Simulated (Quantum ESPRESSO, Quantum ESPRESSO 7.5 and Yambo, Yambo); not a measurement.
# MgSe (honeycomb monolayer): G0W0 with and without spin-orbit coupling

Is the spin-orbit change of the gap of MgSe (honeycomb monolayer) the same in DFT and in GW?

Calculated with Quantum ESPRESSO 7.5 and Yambo 5.3.0; PBE and many-body steps on it, plane waves.

Most raw output is cut from this account.

### Step 1. Starting point

The cell holds 2 atoms: 1 Mg and 1 Se. Its edges and angles: a = 4.314 Å, b = 4.314 Å, c = 14.000 Å, α = 90.0°, β = 90.0°, γ = 120.0°. Vacuum lies along c.

The structure was relaxed with PBE. The runs that relaxed it are not among those shown.

### Step 2. Empty states on the mesh, 6×6×1 mesh, 65 bands

This step: Quantum ESPRESSO 7.5; DFT, PBE, plane waves, norm-conserving pseudopotentials.

The sums over transitions need many empty states on a uniform mesh; this step solves for them.

Input file pw.in:

```
&control
  calculation = 'nscf'
  prefix = 'x'
  outdir = 'o'
  pseudo_dir = 'pseudo'
/
&system
  ibrav = 0
  nat = 2
  ntyp = 2
  ecutwfc = 78.0
  nbnd = 65
  force_symmorphic = .true.
/
&electrons
  conv_thr = 1e-9
  electron_maxstep = 80
  diago_full_acc = .true.
  diago_thr_init = 5e-6
/
ATOMIC_SPECIES
  Mg 24.305 Mg.upf
  Se 78.971 Se.upf
CELL_PARAMETERS angstrom
  4.3139722619 0.0000000000 0.0000000000
  -2.1569861310 3.7360095700 0.0000000000
  0.0000000000 0.0000000000 14.0000000000
ATOMIC_POSITIONS crystal
  Mg 0.3333333333 0.6666666667 0.5000000000
  Se 0.6666666667 0.3333333333 0.5000000000
K_POINTS automatic
  6 6 1 0 0 0
```

Run with:

```bash
> OMP_NUM_THREADS=1 mpirun -n 4 pw.x -nk 4 -in pw.in > pw.out
```

Elapsed: 16 s, on 4 MPI ranks of Arm Neoverse V2, shared host; peak memory 0.74 GiB.

Numbers from this step:

| Item | Value |
| --- | --- |
| gap | 2.695 eV |
| k of the valence top | 0.3333, 0.3333, 0 |
| k of the conduction bottom | 0, 0, 0 |
| least direct gap | 3.212 eV |
| k points computed | 7 |
| lowest point of the top converged band, above the valence top | 23.56 eV |

On this mesh the gap is 2.695 eV.

The density comes from a self-consistent run that is not shown.

### Step 3. Conversion and set-up

This step: Yambo 5.3.0; conversion and set-up on PBE, plane waves, norm-conserving pseudopotentials.

The states are converted to the many-body program's format and the q mesh is built.

Run with:

```bash
> (cd o/x.save; p2y > p2y.log; mv SAVE ../..); yambo > setup.log
```

### Step 4. Scalar-relativistic

G0W0 replaces the xc potential by the self-energy, built once from these orbitals. Only a window of levels is corrected, while the sums run over the empty bands that the input names.

This step: G0W0 on PBE, plane waves, norm-conserving pseudopotentials.

Input file gw1.in:

```
HF_and_locXC
gw0
dyson
ppa
em1d
rim_cut
rim_w
RandQpts= 3000000
RandGvec= 100 RL
CUTGeo= "slab z"
RandGvecW= 9 RL
EXXRLvcs= 78 Ry
VXCRLvcs= 312 Ry
Chimod= "HARTREE"
% BndsRnXp
 1 | 65 |
%
NGsBlkXp= 5.5 Ry
% LongDrXp
 1 | 1 | 0 |
%
% GbndRnge
 1 | 65 |
%
DysSolver= "n"
ExtendOut
PPAPntXp= 27.21138 eV
% QPkrange
 7 | 7 | 12 | 15 |
 1 | 1 | 12 | 15 |
%
```

Run with:

```bash
> OMP_NUM_THREADS=1 mpirun -n 4 yambo -F gw1.in -J gw1 -C gw1 > gw1.log
```

This step gave:

```yaml
g0w0_gap_on_the_points_computed: 5.741 eV
starting_gap_on_the_mesh: 2.695 eV
k_of_the_valence_top: 0.3333, 0.3333, 0
k_of_the_conduction_bottom: 0, 0, 0
least_direct_g0w0_gap_on_the_computed_points: 6.070 eV
z_at_the_valence_top: 0.8055
z_at_the_conduction_bottom: 0.8497
```

The gap on the mesh goes from 2.69 eV to 5.74 eV, a correction of +3.05 eV.

### Step 5. Empty states on the mesh, 6×6×1 mesh, 130 bands

This step: Quantum ESPRESSO 7.5; DFT, PBE with spin-orbit coupling, plane waves, norm-conserving pseudopotentials.

pw.in, as its differences from that of step 2:

```diff
@@ -11,4 +11,6 @@
   ecutwfc = 78.0
-  nbnd = 65
+  nbnd = 130
   force_symmorphic = .true.
+  noncolin = .true.
+  lspinorb = .true.
 /
```

Run with:

```bash
> OMP_NUM_THREADS=1 mpirun -n 4 pw.x -nk 4 -in pw.in > pw.out
```

Wall time 83 s (4 MPI ranks); peak memory 1.9 GiB; 5.6 min of CPU time.

Numbers from this step:

- gap: 2.690 eV
- k of the valence top: 0.3333, 0.3333, 0
- k of the conduction bottom: 0, 0, 0
- least direct gap: 3.094 eV
- k points computed: 7
- lowest point of the top converged band, above the valence top: 23.55 eV

On this mesh the gap is 2.690 eV.

The density comes from a self-consistent run that is not shown, made with spin-orbit coupling and fully relativistic files.

### Step 6. Conversion and set-up

This step: Yambo 5.3.0; conversion and set-up on PBE with spin-orbit coupling, plane waves, norm-conserving pseudopotentials.

Run with:

```bash
> (cd o/x.save; p2y > p2y.log; mv SAVE ../..); yambo > setup.log
```

### Step 7. With spin-orbit coupling

This step: G0W0 on PBE with spin-orbit coupling, plane waves, norm-conserving pseudopotentials.

Input file gw3.in:

```
HF_and_locXC
gw0
dyson
ppa
em1d
rim_cut
rim_w
RandQpts= 3000000
RandGvec= 100 RL
CUTGeo= "slab z"
RandGvecW= 9 RL
EXXRLvcs= 78 Ry
VXCRLvcs= 312 Ry
Chimod= "HARTREE"
% BndsRnXp
 1 | 130 |
%
NGsBlkXp= 5.5 Ry
% LongDrXp
 1 | 1 | 0 |
%
% GbndRnge
 1 | 130 |
%
DysSolver= "n"
ExtendOut
PPAPntXp= 27.21138 eV
% QPkrange
 7 | 7 | 23 | 30 |
 1 | 1 | 23 | 30 |
%
```

Run with:

```bash
> OMP_NUM_THREADS=1 mpirun -n 4 yambo -F gw3.in -J gw3 -C gw3 > gw3.log
```

Numbers from this step:

```
G0W0 gap on the points computed              : 5.730 eV
starting gap on the mesh                     : 2.690 eV
k of the valence top                         : 0.3333, 0.3333, 0
k of the conduction bottom                   : 0, 0, 0
least direct G0W0 gap on the computed points : 5.932 eV
Z at the valence top                         : 0.8054
Z at the conduction bottom                   : 0.8496
```

Against G0W0 in Yambo (6×6×1 mesh, 65 bands, screening to 74.8 eV, Godby-Needs plasmon pole), the gap moves by −0.011 eV.

### Step 8. Side by side

| run | mesh | bands | screening cutoff (eV) | DFT gap (eV) | gap on the mesh (eV) | direct (eV) |
| --- | --- | --- | --- | --- | --- | --- |
| scalar-relativistic | 6×6×1 | 65 | 74.8 | 2.695 | 5.741 | 6.070 |
| with spin-orbit coupling | 6×6×1 | 130 | 74.8 | 2.690 | 5.730 | 5.932 |

### Step 9. What came out

```json
{"scalar-relativistic": "5.741 eV", "with spin-orbit coupling": "5.730 eV", "known limits": "not at the basis limit; exchange with frozen shells missing; no spin-orbit coupling in some runs"}
```

**Reading.** With spin-orbit coupling: −0.011 eV against scalar-relativistic. Bands and cutoff are finite, so the gap is not at the basis limit. The miss can reach some tenths of an eV and take either sign; the mesh is an error of its own. In the G0W0 runs levels were corrected at 2 k points alone, so a gap called «on the mesh» is the least over those, and an edge elsewhere would be missed. The norm-conserving file of at least one element keeps a d shell over frozen s and p shells of the same row. Exchange with those shells is missing from the self-energy, an error of 0.3 to 0.9 eV in cases checked, whose sign depends on which edge lies on those atoms.

[Paths, hosts, dates, memory and timing lines, banners, echoed tables and standing remarks are left out of the program output.]

[Logs are printed without paths, hosts, clocks, repeated set-up lines and the standing remarks that a program may print on its own settings, such as how far it seeks lower states.]

[Runs of the session that timed out or met a known fault of the program may be left out.]

[Hosts, paths, dates, database ids (printed as entryN), source tags and the programs' standing remarks are cut or masked in the printed files.]
